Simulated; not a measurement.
# GaN (honeycomb monolayer): band gap by G0W0 on PBEsol

Wanted: the fundamental gap of GaN (honeycomb monolayer) with a many-body correction, and what it costs.

Main program and level: unnamed code; PBEsol, then G0W0 on it, plane waves, PAW.

**1. Starting point**

The cell holds 2 atoms: 1 Ga and 1 N. Its edges and angles: a = 3.179 Å, b = 3.179 Å, c = 23.200 Å, α = 90.0°, β = 90.0°, γ = 120.0°. Vacuum lies along c.

The structure was relaxed with PBEsol-D3(BJ). The runs that relaxed it are not among those shown. The Coulomb interaction is cut off across the vacuum.

**2. The PBEsol band structure**

The cheap functional maps the bands first; the places of the edges decide which points the dearer methods must see.

This step: DFT, PBEsol, plane waves, PAW; PAW set soft_1.

File input.yaml:

```yaml
crystal:
  lattice:
    - [3.1787519589, 0.0, 0.0]
    - [-1.5893759795, 2.7528799488, 0.0]
    - [0.0, 0.0, 23.2]
  atoms:
    - { symbol: Ga, position: [0.3333333333, 0.6666666667, 0.5] }
    - { symbol: "N", position: [0.6666666667, 0.3333333333, 0.5] }
  periodic: [true, true, false]
kpoints:
  mp_grid: { grid: [9, 9, 1] }
  band_path:
    path:
      - [0, 0, 0]
      - [0.5, 0, 0]
      - [0.3333333333333, 0.3333333333333, 0]
      - [0, 0, 0]
    npoints: 10
hamiltonian:
  xc: pbesol
  pseudopotentials: { kind: paw, paw: { folder: soft_1 }, xc_functional: pbe }
scf:
  occupations: { method: fermi_dirac, width: 0.02 }
  n_extra_bands: 4
output:
  eigenvalues: true
  write_density: true
  write_potential: true
  elf: true
  volumetric_format: npy
```

Started as:

```sh
dft run input.yaml --threads 8 --pin off --max-ram 17510MiB --backend cpu --events-out ev --progress --plain --runs-dir out
```

Numbers of over 12 decimals in the logs are rounded to 6 here.

Output:

```text
scf.n_extra_bands = 4 over 9 filled bands (N_el = 18.0): the run solves 13 bands
Engine: dft, aarch64-unknown-linux-gnu
Pseudopotentials: kind: paw
Pseudopotential: Ga, paw, valence charge 13, recommended cutoff 420 eV (normal), soft_1/Ga.paw
Pseudopotential: N, paw, valence charge 5, recommended cutoff 420 eV (normal), soft_1/N.paw
Functional definition: PBEsol
  exchange = pbesol_x
  correlation = pbesol_c
Crystal: 2 atoms, lattice volume = 203.017 Å³
Basis set: ecut = 420 eV, 3989 PW (Γ)
Bands: 13, of which v1, the nominal top of the filled ones, is band 9 counted from 1 (8 counted from 0)
Symmetry: 12 space group operations
Space group: P-6m2 (ITA 187), of the structure as read, at distance tolerance 5.9e-5 Å
k-points: 12 of 81 (time reversal used)
Non-local potential: Ga, projectors of the file, l = 0: 2, l = 1: 2, l = 2: 3, l = 3: 1
Non-local potential: N, projectors of the file, l = 0: 2, l = 1: 2, l = 2: 1
PAW form: soft (Blöchl's): semilocal exchange-correlation on the pseudo side does not see the compensation charge
PAW frozen core: Ga, regenerated for the run's functional, and the local potential with it (the file was generated under x = pbe(κ = 0.804, μ = 0.219515), c = pbe(β = 0.066725))
PAW frozen core: N, regenerated for the run's functional, and the local potential with it (the file was generated under x = pbe(κ = 0.804, μ = 0.219515), c = pbe(β = 0.066725))
PAW one-centre angular grid: Ga, 590 points (default); XC on 64 Gauss nodes
PAW one-centre angular grid: N, 110 points (default); XC on 64 Gauss nodes
Initial density: superposition of atomic densities (neutral atoms: chi_scale 0, normalization atom)
Initial wavefunctions: pseudopotential atomic-orbital guess
Functional: x = pbesol(κ = 0.804, μ = 0.123457), c = pbesol(β = 0.046)
SCF iter   1: F=—  HF=-4124.590751 eV  |F-HF|=—  |Δ(HF+E_count)|=         —  Δρ=5.95e-2  dr2=9.37e0  ethr=3.10e-3  ⟨swp⟩=8.6  Hψ=1300  notcnv=0
preconditioner: auto → none  [insulator: Δε(μ)=4.419 eV  Ē_g=17.059 eV  σ=0.020 eV  W_gap=1.00  n_scr=12 (ndim 8)  ℏωp=11.1 eV  f_vac=0.785  D(μ)=0.00/eV (n_scr^D=0)  ε∞_Penn≈1.4]
SCF iter   2: F=—  HF=-4122.863819 eV  |F-HF|=—  |Δ(HF+E_count)|=    1.73e0  Δρ=4.50e-2  dr2=3.49e0  ethr=3.10e-3  ⟨swp⟩=4.0  Hψ=525  notcnv=0
SCF iter   3: F=—  HF=-4121.976904 eV  |F-HF|=—  |Δ(HF+E_count)|=   8.87e-1  Δρ=9.50e-3  dr2=1.07e-1  ethr=3.10e-3  ⟨swp⟩=2.9  Hψ=455  notcnv=0
SCF iter   4: F=—  HF=-4121.974026 eV  |F-HF|=—  |Δ(HF+E_count)|=   2.88e-3  Δρ=3.47e-3  dr2=1.93e-2  ethr=5.95e-4  ⟨swp⟩=4.3  Hψ=398  notcnv=0
SCF iter   5: F=—  HF=-4121.962522 eV  |F-HF|=—  |Δ(HF+E_count)|=   1.15e-2  Δρ=1.14e-3  dr2=3.47e-3  ethr=1.07e-4  ⟨swp⟩=3.3  Hψ=427  notcnv=0
SCF iter   6: F=—  HF=-4121.961451 eV  |F-HF|=—  |Δ(HF+E_count)|=   1.07e-3  Δρ=4.47e-4  dr2=3.70e-4  ethr=1.93e-5  ⟨swp⟩=3.2  Hψ=274  notcnv=0
SCF iter   7: F=—  HF=-4121.961375 eV  |F-HF|=—  |Δ(HF+E_count)|=   7.60e-5  Δρ=7.99e-5  dr2=1.35e-5  ethr=2.06e-6  ⟨swp⟩=2.9  Hψ=331  notcnv=0
SCF iter   8: F=—  HF=-4121.961359 eV  |F-HF|=—  |Δ(HF+E_count)|=   1.57e-5  Δρ=1.28e-5  dr2=2.50e-7  ethr=7.50e-8  ⟨swp⟩=3.4  Hψ=341  notcnv=0
SCF iter   9: F=-4121.961359 eV  HF=-4121.961359 eV  |F-HF|=1.39e-8  |Δ(HF+E_count)|=   8.12e-8  Δρ=2.55e-6  dr2=9.81e-9  ethr=5.56e-10  ⟨swp⟩=6.7  Hψ=873  notcnv=0
SCF 1 converged in 9 iterations: F = -4121.961359 eV  dr2 = 9.81e-9
  greatest PAW one-centre occupation: 0.996 electrons in one spin orbital (limit 2), on the Ga atom at site 0 (counted from 0), in its partial waves of l = 2
NSCF: frozen V_eff on 31 k-points
WARN: The output density's exchange-correlation potential varies sharply where the density is thin. Do not read a vacuum level from v_tot or v_xc, or from such a field of the output density. On a cell that repeats whose density bears no net charge and no dipole along the vacuum's axis use v_es (v_loc + v_h of the components); under efield.dipole_correction with no amplitude use v_es + v_field, which holds any externa [...]
SCF converged after 9 iterations
Free energy (F): -4121.961359 eV
Harris-Foulkes:  -4121.961359 eV  (|F-HF|=1.39e-8)
Internal energy: -4121.961359 eV  (E = F + TS)
E sigma→0 (E₀):  -4121.961359 eV
Fermi energy:    -4.206346 eV
--- Per-component energies (eV) ---
  E_band       = -270.907151
  E_kinetic    = 238.879631
  E_local      = -19141.703546  (includes V_loc(G=0)·N_el)
  E_nonlocal   = -54.953807
  E_hartree    = 9624.014114
  E_xc         = -120.341810
  E_vxc        = -129.189359  (∫ρ·V_xc dr)
  E_paw        = -2077.967780  (= ΣΔE_a)
  E_vpaw       = -431.972039  (= ΣTr[D̂ρ^β])
  E_aug_tail   = 0.000615  (compensation charges beyond the density's cutoff)
  E_ewald      = 7409.220146
  E_core_change = 0.891078  (= ΣΔE_core)
  E_smearing   = -0.000000  (= −TS)
  E_closure    = -0.000000  (closes the sum)
  Σ components = -4121.961359   (vs F -4121.961359, Δ=0.00e0)
--- Band table (eV; the first three rows and the last of 12) ---
  k-point 0: bands = [... 5 lower, -17.7846, -8.0811, -5.6261, -5.6261, -3.0368, -0.4600 (-0.4647°), -0.0707, 0.6363]
  k-point 1: bands = [... 5 lower, -17.7211, -7.8796, -6.6348, -5.8847, -2.3399, -0.2922 (-0.2953°), 0.2345, 0.8314]
  k-point 2: bands = [... 5 lower, -17.5103, -8.4376, -7.3140, -6.4825, -1.3023, 0.0543 (0.0539°), 1.0131, 1.3815]
  k-point 11: bands = [... 5 lower, -16.1978, -11.0186, -9.7959, -5.3898, -0.2625, 2.2331, 3.5368, 4.0700]
  ° read free of the cell's end (the report's vacuum.weakly_bound_levels)
```

Wall time 1.5 s (8 threads of Arm Neoverse V1, shared host); peak memory 0.5 GiB.

Numbers from this step:

```yaml
filled_bands: 9
gap: 2.353 eV
valence_top_at: K
conduction_bottom_at: Γ
least_direct_gap: 2.589 eV
cell_height: 23.2 Å
thickness_between_outer_atoms: 0 Å
ionisation_potential_top_face: 5.390 eV
electron_affinity_top_face: 3.037 eV
```

The gap is indirect, with the least direct gap 0.24 eV higher.

Electronic bands along the path, in eV, zero at the top of the highest nominally filled band:

```csv
point,band 6,band 7,band 8,band 9,band 10,band 11,band 12,band 13
Γ,-12.39,-2.69,-0.24,-0.24,2.35,4.93,5.32,6.03
halfway,-12.04,-3.51,-1.74,-1.26,4.33,5.49,6.64,6.96
M,-11.20,-6.20,-2.12,-0.36,4.80,5.39,8.42,9.46
halfway,-11.03,-5.98,-3.24,-0.20,4.97,6.62,8.67,9.39
K,-10.81,-5.63,-4.41,0.00,5.13,7.62,8.93,9.46
halfway,-11.89,-3.90,-1.96,-1.46,4.92,5.53,7.14,7.29
Γ,-12.39,-2.69,-0.24,-0.24,2.35,4.93,5.32,6.03
```

The electronic bands as a text plot (rows in eV, shown from -8.0 to 6.0 only):

```
    5.7 |+  ++++  ++++        ++++                +++++++  ++   +
    5.1 |+++++++++    ++++++++  ++++++++++++++++++  ++   ++++++++
    4.6 |         ++++      ++++                      +++
    4.0 |       ++
    3.4 |     ++                                         ++
    2.8 | ++++                                             +++++
    2.2 |+                                                      +
    1.6 |
    1.1 |
    0.5 |
   -0.1 |***                *******************              ****
   -0.7 | ********      ****                   ***       *******
   -1.3 |   **    ******                          *******  **
   -1.9 |     ******  ********                      *****
   -2.4 |*********            ****                **     ********
   -3.0 |                         **           ***    ***
   -3.6 |         **                **       **     **
   -4.2 |           **                *******
   -4.8 |             **                          **
   -5.4 |               **              **********
   -6.0 |                 **************
   -6.5 |
   -7.1 |
   -7.7 |
         Γ                   M           K                      Γ
```

Electrostatic potential energy in the ca plane at fractional y = 0.333, with atoms of N within 0.2 Å of it. With pseudopotentials it is smooth inside the atoms' cores, unlike the true potential.

Ten even steps from '0' (-16 eV) to '9' (0 eV), each cell a mean:
```
99999999999999999999842489999999999999999999
99999999999999999999600059999999999999999999
99999999999999999999400039999999999999999999
99999999999999999999600059999999999999999999
99999999999999999999852479999999999999999999
99999999999999999998642368999999999999999999
99999999999999999998521258999999999999999999
99999999999999999998743468999999999999999999
```
Columns run along c (16.0 Å, from fractional 0.16 to 0.84 of the cell; values clipped at the 3rd and 97th percentile), rows up along a (3.2 Å). Atoms in or near the plane, at fractional coordinates: N at (0.50, 0.67).

ELF in the ca plane at fractional y = 0.333, with atoms of N within 0.2 Å of it. It is the smooth field of the valence electrons, not physical close to the nuclei.

Values, 5 rows by 16 columns, each cell a mean:
```
0.00 0.00 0.00 0.00 0.00 0.02 0.24 0.66 0.72 0.41 0.06 0.00 0.00 0.00 0.00 0.00
0.00 0.00 0.00 0.00 0.00 0.04 0.34 0.71 0.53 0.55 0.11 0.01 0.00 0.00 0.00 0.00
0.00 0.00 0.00 0.00 0.00 0.02 0.24 0.66 0.70 0.42 0.07 0.00 0.00 0.00 0.00 0.00
0.00 0.00 0.00 0.00 0.00 0.01 0.09 0.26 0.30 0.16 0.02 0.00 0.00 0.00 0.00 0.00
0.00 0.00 0.00 0.00 0.00 0.01 0.08 0.25 0.27 0.15 0.02 0.00 0.00 0.00 0.00 0.00
```
Columns run along c (16.0 Å, from fractional 0.16 to 0.84 of the cell), rows up along a (3.2 Å). Atoms in or near the plane, at fractional coordinates: N at (0.50, 0.67).

(Part 1 of 2 ends here.)

[Paths, hosts, dates, memory and timing lines, banners, echoed tables and standing remarks are left out of the program output.]

[Logs are printed without paths, hosts, clocks, repeated set-up lines and the standing remarks that a program may print on its own settings, such as how far it seeks lower states.]

[Runs of the session that timed out or met a known fault of the program may be left out.]

[Cells called generated may have been cut or substituted from an entry of the Crystallography Open Database or the Materials Project.]

[Hosts, paths, dates, database ids (printed as entryN), source tags and the programs' standing remarks are cut or masked in the printed files.]
